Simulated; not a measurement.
# Scatterers in a linear Cu chain

Which defect blocks the current most, and in which spin?

Program: an electronic-structure code. Level of theory: DFT RPBE, plane waves, PAW; relaxation of a chain's period, in the first sound run; inputs show where later runs differ. Results are calculated unless marked as measured.

## Step 1: The structure

The cell holds 1 atom: 1 Cu. Cell: a = 7.500 Å, b = 7.500 Å, c = 2.455 Å, α = 90.0°, β = 90.0°, γ = 90.0°. Vacuum lies along a and b. The structure's axis is c.

## Step 2: Relaxing the period

Band widths follow the bond lengths, so the chain is relaxed first. The atoms and the third cell vector are free; the box across stays fixed as vacuum. Moments are seeded so that a magnetic state can form if it lies lower. A Fermi-Dirac smearing is set since the result may be a metal. The pressure printed is a third of the stress's trace over the whole box, vacuum included; only the stress along the axis is relaxed.

input.yaml

```yaml
crystal:
  lattice:
    - [7.5, 0.0, 0.0]
    - [0.0, 7.5, 0.0]
    - [0.0, 0.0, 2.4552]
  atoms:
    - { symbol: Cu, position: [0.5, 0.5, 0.0], spin: 0.5 }
magnetization:
  spin_polarized: true
kpoints:
  mp_grid: { grid: [1, 1, 33] }
scf:
  occupations: { method: fermi_dirac, width: 0.05 }
hamiltonian:
  xc: rpbe
relax:
  cell: { fix: [a, b, alpha, beta, gamma] }
  max_steps: 60
```

Run with:

```
dft run input.yaml --threads 4 --pin off --max-ram 8192MiB --backend cpu --events-out ev --progress --plain --runs-dir out
```

Numbers of over 12 decimals in the logs are rounded to 6 here.

Output:

```text
Engine: dft, x86_64-unknown-linux-gnu
Pseudopotentials: kind: paw
Pseudopotential: Cu, paw, valence charge 19, recommended cutoff 420 eV (normal), Cu.paw
Functional definition: RPBE
  parameter kappa = 0.804
  parameter beta = 0.066725
  exchange = rpbe_x(kappa = kappa, mu = beta*pi^2/3)
  correlation = pbe_c(beta = beta)
Crystal: 1 atoms, lattice volume = 138.105 Å³
Basis set: ecut = 420 eV, 2681 PW (Γ), exchange–correlation on 108×108×36 points (8 copies of the dense FFT grid, shifted against one another)
Bands: 14, of which v1, the nominal top of the filled ones, is band 10 counted from 1 (9 counted from 0)
Symmetry: 16 space group operations
Space group: P4/mmm (ITA 123), of the structure as read, at distance tolerance 5.2e-5 Å
Magnetic group: BNS 123.339 (UNI 999), of the structure as read, at distance tolerance 5.2e-5 Å
k-points: 17 of 33
Non-local potential: Cu, projectors of the file, l = 0: 3, l = 1: 2, l = 2: 3, l = 3: 1
PAW form: soft (Blöchl's): semilocal exchange-correlation on the pseudo side does not see the compensation charge
PAW frozen core: Cu, regenerated for the run's functional, and the local potential with it (the file was generated under x = pbe(κ = 0.804, μ = 0.219515), c = pbe(β = 0.066725))
PAW one-centre angular grid: Cu, 590 points (default); XC on 64 Gauss nodes
Initial density: superposition of atomic densities (neutral atoms: chi_scale 0, normalization atom)
Starting moments: Σ|m| = 0.5 μB on 1 of 1 site
Initial wavefunctions: pseudopotential atomic-orbital guess
Functional: x = rpbe, c = pbe(β = 0.066725)
SCF iter   1: F=—  HF=-6628.742016 eV  |F-HF|=—  |Δ(HF+E_count)|=         —  Δρ=2.64e-2 (↑2.64e-2 ↓1.34e-2)  dr2=1.32e0  dr2_m=7.68e-2  M=0.274 μB ∫|m|=0.304 μB  β_m=0.30  ethr=3.10e-3  ⟨swp⟩=4.9  Hψ=2675  notcnv=0
preconditioner: auto → LDOS  [metal: Δε(μ)=0.056 eV  Ē_g=5.966 eV  σ=0.050 eV  W_gap=0.26  n_scr=20 (ndim 8)  ℏωp=10.5 eV  f_vac=0.741  D(μ)=2.52/eV (n_scr^D=12)]
spin=Collinear: LDOS preconditioning applied to the charge; magnetization (m = ρ↑ − ρ↓) channel mixes plain (no charge-response kernel on spin).
SCF iter   2: F=—  HF=-6628.609247 eV  |F-HF|=—  |Δ(HF+E_count)|=   1.33e-1  Δρ=1.53e-2 (↑1.53e-2 ↓8.01e-3)  dr2=8.63e-2  dr2_m=1.62e-1  M=0.147 μB ∫|m|=0.166 μB  β_m=0.30  ethr=3.10e-3  ⟨swp⟩=2.7  Hψ=1063  notcnv=0  defer=7
preconditioner: auto → Resta (q_TF=auto, 1.960 Å⁻¹)  ε∞=3.7  [insulator: Δε(μ)=0.221 eV  Ē_g=6.415 eV  σ=0.050 eV  W_gap=0.52  n_scr=20 (ndim 8)  ℏωp=10.5 eV  f_vac=0.746  D(μ)=2.14/eV (n_scr^D=8)  ε∞_Penn≈3.7  vacuum switching on, ρ_ref=3.0e-3 e/Å³]
spin=Collinear: Resta preconditioning applied to the charge; magnetization (m = ρ↑ − ρ↓) channel mixes plain (no charge-response kernel on spin).
SCF iter   3: F=—  HF=-6628.617001 eV  |F-HF|=—  |Δ(HF+E_count)|=   7.75e-3  Δρ=1.16e-2 (↑1.16e-2 ↓6.24e-3)  dr2=4.66e-2  dr2_m=9.68e-2  M=0.136 μB ∫|m|=0.148 μB  β_m=0.30  ethr=4.54e-4  ⟨swp⟩=1.1  Hψ=472  notcnv=0  defer=7
SCF iter   4: F=—  HF=-6628.626799 eV  |F-HF|=—  |Δ(HF+E_count)|=   9.80e-3  Δρ=9.22e-3 (↑7.41e-3 ↓9.22e-3)  dr2=3.27e-3  dr2_m=8.69e-2  M=0.090 μB ∫|m|=0.100 μB  β_m=0.30  ethr=2.46e-4  ⟨swp⟩=2.0  Hψ=642  notcnv=0  defer=7
SCF iter   5: F=—  HF=-6628.636967 eV  |F-HF|=—  |Δ(HF+E_count)|=   1.02e-2  Δρ=7.45e-3 (↑5.61e-3 ↓7.45e-3)  dr2=2.84e-3  dr2_m=5.38e-2  M=0.074 μB ∫|m|=0.085 μB  β_m=0.30  ethr=1.72e-5  ⟨swp⟩=2.2  Hψ=800  notcnv=0  defer=7
SCF iter   6: F=—  HF=-6628.640040 eV  |F-HF|=—  |Δ(HF+E_count)|=   3.07e-3  Δρ=5.46e-3 (↑4.40e-3 ↓5.46e-3)  dr2=1.12e-3  dr2_m=3.07e-2  M=0.067 μB ∫|m|=0.077 μB  β_m=0.30  ethr=1.50e-5  ⟨swp⟩=2.0  Hψ=737  notcnv=0  defer=7
SCF iter   7: F=—  HF=-6628.641456 eV  |F-HF|=—  |Δ(HF+E_count)|=   1.42e-3  Δρ=3.64e-3 (↑3.64e-3 ↓3.56e-3)  dr2=6.75e-6  dr2_m=1.64e-2  M=0.065 μB ∫|m|=0.074 μB  β_m=0.30  ethr=5.87e-6  ⟨swp⟩=2.0  Hψ=746  notcnv=0  defer=7
Mixer restart at iter 7: flushing history
spin-set hold released at iteration 7 (site moments contracting): the magnetisation degrees of freedom join the quasi-Newton model from the next iteration; the mixer history was flushed
SCF iter   8: F=—  HF=-6628.642379 eV  |F-HF|=—  |Δ(HF+E_count)|=   9.23e-4  Δρ=3.25e-3 (↑2.70e-3 ↓3.25e-3)  dr2=2.85e-4  dr2_m=1.12e-2  M=0.056 μB ∫|m|=0.064 μB  β_m=0.51  ethr=3.55e-8  ⟨swp⟩=2.1  Hψ=853  notcnv=0  defer=7
SCF iter   9: F=—  HF=-6628.649892 eV  |F-HF|=—  |Δ(HF+E_count)|=   7.51e-3  Δρ=3.85e-3 (↑3.60e-3 ↓3.85e-3)  dr2=4.67e-2  dr2_m=3.20e-5  M=0.053 μB ∫|m|=0.056 μB  β_m=0.24  ethr=3.55e-8  ⟨swp⟩=4.1  Hψ=1404  notcnv=0  defer=7  recentre
SCF iter  10: F=—  HF=-6628.643786 eV  |F-HF|=—  |Δ(HF+E_count)|=   6.11e-3  Δρ=1.23e-3 (↑1.23e-3 ↓1.17e-3)  dr2=4.72e-6  dr2_m=1.82e-3  M=0.039 μB ∫|m|=0.045 μB  β_m=0.59  ethr=3.55e-8  ⟨swp⟩=4.1  Hψ=1434  notcnv=0  defer=7
SCF iter  11: F=—  HF=-6628.644192 eV  |F-HF|=—  |Δ(HF+E_count)|=   4.06e-4  Δρ=3.84e-4 (↑3.84e-4 ↓3.03e-4)  dr2=5.10e-6  dr2_m=1.49e-4  M=0.019 μB ∫|m|=0.022 μB  β_m=0.79  ethr=2.48e-8  ⟨swp⟩=2.8  Hψ=1048  notcnv=0  defer=7
SCF iter  12: F=—  HF=-6628.644285 eV  |F-HF|=—  |Δ(HF+E_count)|=   9.23e-5  Δρ=2.19e-4 (↑2.19e-4 ↓6.36e-5)  dr2=6.53e-5  dr2_m=8.97e-6  M=0.007 μB ∫|m|=0.008 μB  β_m=0.90  ethr=2.48e-8  ⟨swp⟩=2.2  Hψ=904  notcnv=0  defer=7
SCF iter  13: F=—  HF=-6628.644273 eV  |F-HF|=—  |Δ(HF+E_count)|=   1.18e-5  Δρ=1.00e-5 (↑8.95e-6 ↓1.00e-5)  dr2=1.79e-7  dr2_m=5.53e-8  M=-0.000 μB ∫|m|=0.000 μB  β_m=0.95  ethr=2.48e-8  ⟨swp⟩=2.1  Hψ=913  notcnv=0  defer=7
SCF iter  14: F=—  HF=-6628.644273 eV  |F-HF|=—  |Δ(HF+E_count)|=   5.70e-8  Δρ=1.85e-5 (↑2.65e-6 ↓1.85e-5)  dr2=2.29e-7  dr2_m=1.39e-7  M=0.001 μB ∫|m|=0.001 μB  β_m=0.95  ethr=5.26e-10  ⟨swp⟩=4.0  Hψ=1391  notcnv=0
SCF iter  15: F=—  HF=-6628.644273 eV  |F-HF|=—  |Δ(HF+E_count)|=   4.54e-8  Δρ=4.88e-6 (↑2.90e-6 ↓4.88e-6)  dr2=3.51e-9  dr2_m=1.91e-8  M=0.000 μB ∫|m|=0.000 μB  β_m=0.96  ethr=5.26e-10  ⟨swp⟩=2.0  Hψ=1488  notcnv=0
SCF iter  16: F=—  HF=-6628.644273 eV  |F-HF|=—  |Δ(HF+E_count)|=   9.95e-9  Δρ=2.47e-6 (↑2.47e-6 ↓6.54e-7)  dr2=3.04e-9  dr2_m=3.03e-9  M=0.000 μB ∫|m|=0.000 μB  β_m=0.98  ethr=1.85e-11  ⟨swp⟩=3.0  Hψ=1181  notcnv=0
SCF iter  17: F=—  HF=-6628.644273 eV  |F-HF|=—  |Δ(HF+E_count)|=   1.21e-9  Δρ=3.79e-7 (↑3.79e-7 ↓7.99e-8)  dr2=9.19e-11  dr2_m=6.36e-11  M=0.000 μB ∫|m|=0.000 μB  β_m=0.99  ethr=1.60e-11  ⟨swp⟩=2.6  Hψ=1034  notcnv=0
SCF iter  18: F=-6628.644273 eV  HF=-6628.644273 eV  |F-HF|=7.19e-11  |Δ(HF+E_count)|=  1.36e-11  Δρ=1.51e-8 (↑1.51e-8 ↓1.14e-8)  dr2=8.04e-14  dr2_m=2.14e-13  M=0.000 μB ∫|m|=0.000 μB  ethr=1.00e-12  ⟨swp⟩=2.1  Hψ=850  notcnv=0
[...]
iter 10 did not close the SCF: its close was put off for a magnetic moment that had not settled (scf_convergence_deferred on its scf_iter line)
SCF iter  10: F=-6628.668651 eV  HF=-6628.668651 eV  |F-HF|=1.49e-9  |Δ(HF+E_count)|=   1.89e-8  Δρ=6.77e-7 (↑2.50e-7 ↓6.77e-7)  dr2=6.76e-10  dr2_m=8.41e-11  M=0.000 μB ∫|m|=0.000 μB  β_m=0.98  ethr=1.81e-10  ⟨swp⟩=2.3  Hψ=1521  notcnv=0
SCF iter  11: F=-6628.668651 eV  HF=-6628.668651 eV  |F-HF|=1.05e-10  |Δ(HF+E_count)|=  7.06e-10  Δρ=7.83e-8 (↑6.11e-8 ↓7.83e-8)  dr2=1.24e-11  dr2_m=2.35e-12  M=-0.000 μB ∫|m|=0.000 μB  ethr=3.56e-12  ⟨swp⟩=1.3  Hψ=1255  notcnv=0
the starting moments were not kept: the SCF closed with an absolute magnetisation of 6.4e-6 μB, where they sum to 0.5 μB in size (1 site). That is at most 0.1 of that sum. Measured as dr2_m measures the in/out step, that magnetisation stands 4.7e-11 eV from none, at or under the dr2_threshold of 1.0e-7 eV: it is no larger than a step whose dr2_m would equal this threshold.
SCF 3 converged in 11 iterations: F = -6628.668651 eV  dr2 = 1.24e-11
relax step   3: F+E_penalty+E_count = -6628.66865060 eV  Δ(F+E_penalty+E_count) = -1.122e-2 eV  max|allowed force component| = 0.000e0 eV/Å  Δτ_max = 0.0000 Å  P = +0.033 GPa  Ω = 130.631 Å³  energy of the carried Pulay correction = +8.120e-4 eV  fix = [a, b, alpha, beta, gamma]  reactions: a -0.118, b -0.118 GPa  (11 SCF iters, dr2 threshold 1.00e-7 eV, accepted)
[...]
relax step   4: F+E_penalty+E_count = -6628.66983297 eV  Δ(F+E_penalty+E_count) = -1.182e-3 eV  max|allowed force component| = 0.000e0 eV/Å  Δτ_max = 0.0000 Å  P = -0.074 GPa  Ω = 131.863 Å³  energy of the carried Pulay correction = +6.764e-4 eV  fix = [a, b, alpha, beta, gamma]  reactions: a -0.118, b -0.118 GPa  (10 SCF iters, dr2 threshold 1.00e-7 eV, accepted)
Basis set: ecut = 420 eV, 2551 PW (Γ), exchange–correlation on 108×108×32 points (8 copies of the dense FFT grid, shifted against one another)
Initial wavefunctions: pseudopotential atomic-orbital guess (no wavefunctions were taken with the density)
iter 1 solved again at ethr=1.68e-7 eV; its pass at ethr=3.10e-3 eV (dr2=3.20e-5 eV) is discarded
SCF iter   1: F=—  HF=-6628.669053 eV  |F-HF|=—  |Δ(HF+E_count)|=         —  Δρ=3.60e-5 (↑3.60e-5 ↓3.60e-5)  dr2=1.16e-6  dr2_m=6.19e-13  M=0.000 μB ∫|m|=0.000 μB  β_m=0.30  ethr=1.68e-7  ⟨swp⟩=3.1  Hψ=4018  notcnv=0
preconditioner: auto → Resta (q_TF=auto, 1.975 Å⁻¹)  ε∞=3.5  [insulator: Δε(μ)=0.152 eV  Ē_g=6.717 eV  σ=0.050 eV  W_gap=0.63  n_scr=20 (ndim 8)  ℏωp=10.7 eV  f_vac=0.754  D(μ)=1.52/eV (n_scr^D=8)  ε∞_Penn≈3.5  vacuum switching on, ρ_ref=3.3e-3 e/Å³]
spin=Collinear: Resta preconditioning applied to the charge; magnetization (m = ρ↑ − ρ↓) channel mixes plain (no charge-response kernel on spin).
SCF iter   2: F=—  HF=-6628.669057 eV  |F-HF|=—  |Δ(HF+E_count)|=   3.77e-6  Δρ=5.04e-5 (↑5.04e-5 ↓5.04e-5)  dr2=7.09e-6  dr2_m=4.38e-13  M=0.000 μB ∫|m|=0.000 μB  β_m=0.30  ethr=6.09e-9  ⟨swp⟩=2.0  Hψ=760  notcnv=0
SCF iter   3: F=—  HF=-6628.669058 eV  |F-HF|=—  |Δ(HF+E_count)|=   6.76e-7  Δρ=1.89e-5 (↑1.89e-5 ↓1.89e-5)  dr2=2.49e-7  dr2_m=3.39e-13  M=0.000 μB ∫|m|=0.000 μB  β_m=0.22  ethr=6.09e-9  ⟨swp⟩=2.0  Hψ=664  notcnv=0
SCF iter   4: F=—  HF=-6628.669058 eV  |F-HF|=—  |Δ(HF+E_count)|=   6.06e-7  Δρ=9.00e-6 (↑9.00e-6 ↓9.00e-6)  dr2=6.06e-8  dr2_m=2.16e-13  M=0.000 μB ∫|m|=0.000 μB  β_m=0.68  ethr=1.31e-9  ⟨swp⟩=2.9  Hψ=810  notcnv=0
SCF iter   5: F=—  HF=-6628.669058 eV  |F-HF|=—  |Δ(HF+E_count)|=   2.02e-7  Δρ=2.83e-6 (↑2.82e-6 ↓2.83e-6)  dr2=2.40e-8  dr2_m=1.35e-13  M=0.000 μB ∫|m|=0.000 μB  β_m=0.84  ethr=3.19e-10  ⟨swp⟩=2.0  Hψ=770  notcnv=0
SCF iter   6: F=—  HF=-6628.669058 eV  |F-HF|=—  |Δ(HF+E_count)|=   4.62e-9  Δρ=2.73e-7 (↑2.73e-7 ↓2.56e-7)  dr2=1.45e-10  dr2_m=1.44e-13  M=0.000 μB ∫|m|=0.000 μB  β_m=0.87  ethr=1.26e-10  ⟨swp⟩=2.5  Hψ=648  notcnv=0
SCF iter   7: F=—  HF=-6628.669058 eV  |F-HF|=—  |Δ(HF+E_count)|=   6.14e-8  Δρ=7.83e-8 (↑7.83e-8 ↓6.19e-8)  dr2=1.30e-11  dr2_m=9.80e-14  M=0.000 μB ∫|m|=0.000 μB  β_m=0.94  ethr=1.00e-12  ⟨swp⟩=2.1  Hψ=602  notcnv=0
SCF iter   8: F=-6628.669058 eV  HF=-6628.669058 eV  |F-HF|=5.46e-12  |Δ(HF+E_count)|=  9.09e-13  Δρ=1.58e-8 (↑2.90e-9 ↓1.58e-8)  dr2=3.33e-13  dr2_m=6.61e-14  M=0.000 μB ∫|m|=0.000 μB  ethr=1.00e-12  ⟨swp⟩=4.1  Hψ=1549  notcnv=0
the starting moments were not kept: the SCF closed with an absolute magnetisation of 7.9e-7 μB, where they sum to 0.5 μB in size (1 site). That is at most 0.1 of that sum. Measured as dr2_m measures the in/out step, that magnetisation stands 1.6e-12 eV from none, at or under the dr2_threshold of 1.0e-11 eV: it is no larger than a step whose dr2_m would equal this threshold.
SCF 5 converged in 8 iterations: F = -6628.669058 eV  dr2 = 3.33e-13
relax step   5: F+E_penalty+E_count = -6628.66905829 eV  Δ(F+E_penalty+E_count) = +7.747e-4 eV  max|allowed force component| = 0.000e0 eV/Å  Δτ_max = 0.0000 Å  P = -0.072 GPa  Ω = 131.863 Å³  fix = [a, b, alpha, beta, gamma]  reactions: a -0.116, b -0.116 GPa  stress off target by 1.63e-2 GPa on what of the cell is left free  SCF on the basis re-selected at this cell (its energy is not comparable with the rows above)  (8 SCF iters)
basis re-selected at this cell: Δ(F+E_penalty+E_count) = +7.747e-4 eV, ΔP = +0.002 GPa vs the last step (what re-selecting the basis moved, of the pressure what is left beyond the Pulay correction that the steps carried, after the strain that the cell walked since its last selection, with what the two solves' SCF thresholds leave and, on support functions, any second-order correction that the steps lacked; it is no measure of the basis error at this ecutwfc). The dense FFT grid was sized anew with the basis: this SCF ran on 54×54×16 points, the steps before it on 54×54×18, so part of this shift can come from that change (see relax.cell in the input reference). [rest of the remark cut]
SCF converged after 8 iterations
Magnetization: 0.0000 μB (9.5000 up, 9.5000 down)
Absolute magnetization: 0.0000 μB (∫|ρ↑−ρ↓|, with the PAW one-centre terms)
Spin contamination: 0.0000 ħ² per cell (⟨S²⟩ above its minimum at these occupations)
Per-site moments (μB) at R_I (Å): [(7.489898650964365e-7, 0.966999)]
Free energy (F): -6628.669058 eV
Harris-Foulkes:  -6628.669058 eV  (|F-HF|=5.46e-12)
Internal energy: -6628.654876 eV  (E = F + TS)
E sigma→0 (E₀):  -6628.661967 eV
Entropy (-TS):   -0.014182 eV (-14.182 meV/atom)
Fermi energy:    -3.149002 eV
--- Per-component energies (eV) ---
  E_band       = -699.327956
  E_kinetic    = 299.794886
  E_local      = -9142.248437  (includes V_loc(G=0)·N_el)
  E_nonlocal   = 401.722350
  E_hartree    = 4162.087918
  E_xc         = -86.040357
  E_vxc        = -110.226611  (∫ρ·V_xc dr)
  E_paw        = -1679.577576  (= ΣΔE_a)
  E_vpaw       = -472.546207  (= ΣTr[D̂ρ^β])
  E_aug_tail   = 0.000293  (compensation charges beyond the density's cutoff)
  E_ewald      = -584.351691
  E_core_change = -0.042261  (= ΣΔE_core)
  E_smearing   = -0.014182  (= −TS)
  E_closure    = -0.000000  (closes the sum)
  Σ components = -6628.669058   (vs F -6628.669058, Δ=0.00e0)
--- Forces (eV/Å), atoms counted from 1 ---
  atom   1  Cu    -0.00000000     0.00000000     0.00000000
  max |Σ_I F_I| component: 1.62e-27 eV/Å
--- Stress (GPa, compression-positive) ---
       -0.116002       0.000000       0.000000
        0.000000      -0.116002       0.000000
        0.000000       0.000000       0.016279
  P = ⅓ Tr σ = -0.0719 GPa (-0.719 kbar)
--- Relaxed structure (4 steps of the walk, 4 accepted, 1 SCFs on fresh bases) ---
  F+E_penalty+E_count = -6628.66905829 eV   max|allowed force component| = 0.000e0 eV/Å   (the final SCF, on the basis selected at the relaxed cell)
  cell:  # Å, volume = 131.8634 Å³
    - [7.5, 0.0, 0.0]
    - [0.0, 7.5, 0.0]
    - [0.0, 0.0, 2.344239]
  atoms:
    - { symbol: Cu, position: [0.500000, 0.500000, 0.0] }
```

The job ended after 21 s (4 threads of Intel Xeon Platinum 8259CL at 2.50GHz (Skylake/Cascade Lake), shared host; peak memory 0.48 GiB).

Relaxation path:

```
step  energy less that of the first step (eV)  largest force component (eV/Å)  pressure (GPa)  volume (Å³)
   1                                   0.0000                          0.0000           -0.47       138.10
   2                                  -0.0132                          0.0000           -0.37       136.09
   3                                  -0.0244                          0.0000            0.03       130.63
   4                                  -0.0256                          0.0000           -0.07       131.86
  5*                                  -0.0248                          0.0000           -0.07       131.86
```

Relaxation steps marked * repeat the geometry before them on a plane-wave basis chosen anew for their cell, so energy and pressure can jump there.

```
cell as run  before  after  change
      c (Å)   2.455  2.344  -4.5 %
```

Final coordinates:

```
Cu
1.0
     7.50000    0.00000    0.00000
     0.00000    7.50000    0.00000
     0.00000    0.00000    2.34424
Cu
1
Cartesian
  3.7500 3.7500 0.0000
```

Numbers from this step:

```
energy at zero smearing    : -6628.6620 eV
cell length along the wire : 2.344 Å
```

The cell's length comes to 2.344 Å with no moment.

(Part 1 of 6 ends here.)

[Logs are printed without paths, hosts, clocks, repeated set-up lines and the standing remarks that a program may print on its own settings, such as how far it seeks lower states.]

[Hosts, paths, dates, database ids (printed as entryN), source tags and the programs' standing remarks are cut or masked in the printed files.]
